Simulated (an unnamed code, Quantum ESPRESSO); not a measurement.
# 1T-BiTeI, 1 layer: the energy at a withheld member of a series

**Set-up.** Quantum ESPRESSO 7.5, PBE, GBRV ultrasoft. Cell and atoms are first relaxed; each strained cell is then held and the atoms relax in it. A periodic run with 15 Å of vacuum in the starting cell and a dipole correction gives the vacuum levels, and bands follow along a path. The bands are repeated with spin-orbit coupling and fully relativistic files. The series steps biaxial strain. Energies count from the lowest.

| biaxial strain | energy (eV) |
| --- | --- |
| -4 % | 0.0631 |
| -3 % | 0.0347 |
| -2 % | 0.0151 |
| -1 % | 0.0037 |
| 0 % | 0.0000 |
| 1 % | 0.0035 |
| 2 % | 0.0139 |
| 4 % | 0.0538 |

To predict: What is the energy at 3 %?

**Worked estimate.** The rows at 2 % and 4 % give a slope of (0.0538 − (0.0139))/(4 − (2)) = 0.01995, so a straight line gives 0.0339 eV. A parabola through these and the row at 1 % gives 0.0307 eV.

**The withheld run.** 0.0308 eV. The line misses by +0.0031 and the parabola by −0.0001 eV. The parabola does better.

**Limits.** Semilocal gaps are too small; the 1×1 cell can't ripple over many cells under compression as a free sheet would. These values are without spin-orbit coupling.

Wall times in the study that this comes from, which may hold more runs than are used here (BiTeI, 3 atoms), all on 8 MPI ranks of Arm Neoverse V2, shared host:

| program | run | level | k-mesh | cutoff | runs | wall time |
| --- | --- | --- | --- | --- | --- | --- |
| Quantum ESPRESSO's pw.x | relaxation of atoms | PBE | 12×12×1 | 50 Ry | 9 | 23 s to 2.4 min each |
| Quantum ESPRESSO's pw.x | SCF | PBE | 12×12×1 | 40 Ry | 9 | 36 to 40 s each |
| Quantum ESPRESSO's pp.x | post-processing | PBE | – | – | 9 | 0.99 to 1 s each |
| Quantum ESPRESSO's pw.x | bands at fixed density | PBE | – | 40 Ry | 9 | 15 to 19 s each |
| Quantum ESPRESSO's pw.x | SCF | PBE, spin-orbit | 6×6×1 | 68 Ry | 9 | 33 to 35 s each |
| Quantum ESPRESSO's pw.x | bands at fixed density | PBE, spin-orbit | – | 68 Ry | 9 | 68 to 79 s each |

Each time is that of one step. Some steps read the files of earlier runs, which need not all be listed here.
